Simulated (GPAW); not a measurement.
# Calculated records

**HfGe2N4 monolayer: work function by functional and basis**

The cell holds 7 atoms: 4 N, 2 Ge and 1 Hf. Cell: a = 3.115 Å, b = 3.115 Å, c = 21.451 Å, α = 90.0°, β = 90.0°, γ = 120.0°. Vacuum lies along c.

```yaml
method: GPAW, PAW setups; slab in vacuum (and 2 further levels or steps)
program: GPAW 26.7.0
settings_of_one_run: mode pw, cutoff 500 eV, PBE, k mesh (12, 12), fermi-dirac smearing, smearing width 0.05 eV, nbands 200, dipole on, probe 4.8 Å, vac 7 Å
cost: 10 runs, 46 min in all on 1 thread of Arm Neoverse V1, shared host (the runs of this entry)
notes: Work functions of a gapped slab move with the place of the Fermi level in the gap; over the runs without a planted fault the highest filled level on the mesh lies 6.76 (RPBE) to 7.38 eV (vdW-DF2) under the upper vacuum level. The layer’s cell and atoms come from the relaxation; spin-orbit coupling and temperature are left out.
work_function_upper_and_lower_face_fermi_level_placed_in_the_gap_by_the_smearing: 6.009 and 6.003 eV
ionisation_energy_from_the_upper_face_highest_filled_level_on_the_mesh: 6.89 eV
electron_affinity_from_the_upper_face_lowest_empty_kohn_sham_level_on_the_mesh: 5.19 eV
dipole_along_the_normal: 9.7e-4 e Å, near the numerical noise
```

With plane waves and PBE the ionisation energy from the upper face is 6.89 eV and the Kohn-Sham electron affinity 5.19 eV. The levels nearest the Fermi level on the mesh lie 1.69 eV apart, so the slab is gapped there: the smearing puts the Fermi level inside the gap, and from either face the ionisation energy is the work function plus 0.88 eV. Both are Kohn-Sham levels on the mesh, and semilocal gaps are too small, so the affinity tends to come out too large and the ionisation energy too small.

[Logs are printed without paths, hosts, clocks, repeated set-up lines and the standing remarks that a program may print on its own settings, such as how far it seeks lower states.]

[Hosts, paths, dates, database ids (printed as entryN), source tags and the programs' standing remarks are cut or masked in the printed files.]
